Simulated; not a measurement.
In doubt: masses and optical values from hybrid runs of this build are listed as unsure (in some of the runs), which bears on the screening that GW takes from such a start.

Consider MoS2 (2H monolayer).

The cell holds 3 atoms: 1 Mo and 2 S. Its edges and angles: a = 3.185 Å, b = 3.185 Å, c = 29.500 Å, α = 90.0°, β = 90.0°, γ = 120.0°. Vacuum lies along c.

```
Mo S
1.0
     3.18474    0.00000    0.00000
    -1.59237    2.75807    0.00000
     0.00000    0.00000   29.50000
Mo S
1 2
Cartesian
  0.0000 1.8387 14.7500
  1.5924 0.9194 16.3127
  1.5924 0.9194 13.1873
```

The structure was relaxed with PBE. The runs that relaxed it are not among those shown. PAW set soft_1, made with PBE.

Gaps computed with an electronic-structure code without a self-energy: HSE06 2.13 eV, r2SCAN 1.74 eV and PBE0 2.78 eV.

Estimate the G0W0@HSE06 gap with 9×9×1 mesh, 315 empty bands, screening to 66 eV, default PAW files.

About 2.63 eV: on its mesh the run moves the gap from 2.13 eV by +0.50 eV. Among the scalar-relativistic levels given, PBE0 is nearest (+0.15 eV). Bands and cutoff are finite, so the gap is not at the basis limit. The miss can reach some tenths of an eV and take either sign; the mesh is an error of its own. The mesh in the plane is coarse for a sheet; gap and any exciton binding can still move on denser ones. The many-body steps are scalar-relativistic: spin-orbit coupling is not in them.

Wall times in the study that this comes from, which may hold more runs than are used here (MoS2, 3 atoms, k-mesh 9×9×1), all on 1 × NVIDIA H100 80GB HBM3 (shared by up to 6 runs) with 3 threads of AMD EPYC 7R13 (Zen 3), shared host:

| run | level | cutoff | empty bands | screening cutoff | frequencies | wall time |
| --- | --- | --- | --- | --- | --- | --- |
| SCF and bands | HSE06 | 420 eV | – | – | – | 42 s |
| SCF and bands | r2SCAN | 500 eV | – | – | – | 22 s |
| G0W0 | HSE06 | 420 eV | 315 | 66 eV | contour deformation | 97 s |
| SCF and bands | PBE0 | 420 eV | – | – | – | 22 s |

[Paths, hosts, dates, memory and timing lines, banners, echoed tables and standing remarks are left out of the program output.]

[Logs are printed without paths, hosts, clocks, repeated set-up lines and the standing remarks that a program may print on its own settings, such as how far it seeks lower states.]

[Runs of the session that timed out or met a known fault of the program may be left out.]

[Cells called generated may have been cut or substituted from an entry of the Crystallography Open Database or the Materials Project.]

[Hosts, paths, dates, database ids (printed as entryN), source tags and the programs' standing remarks are cut or masked in the printed files.]
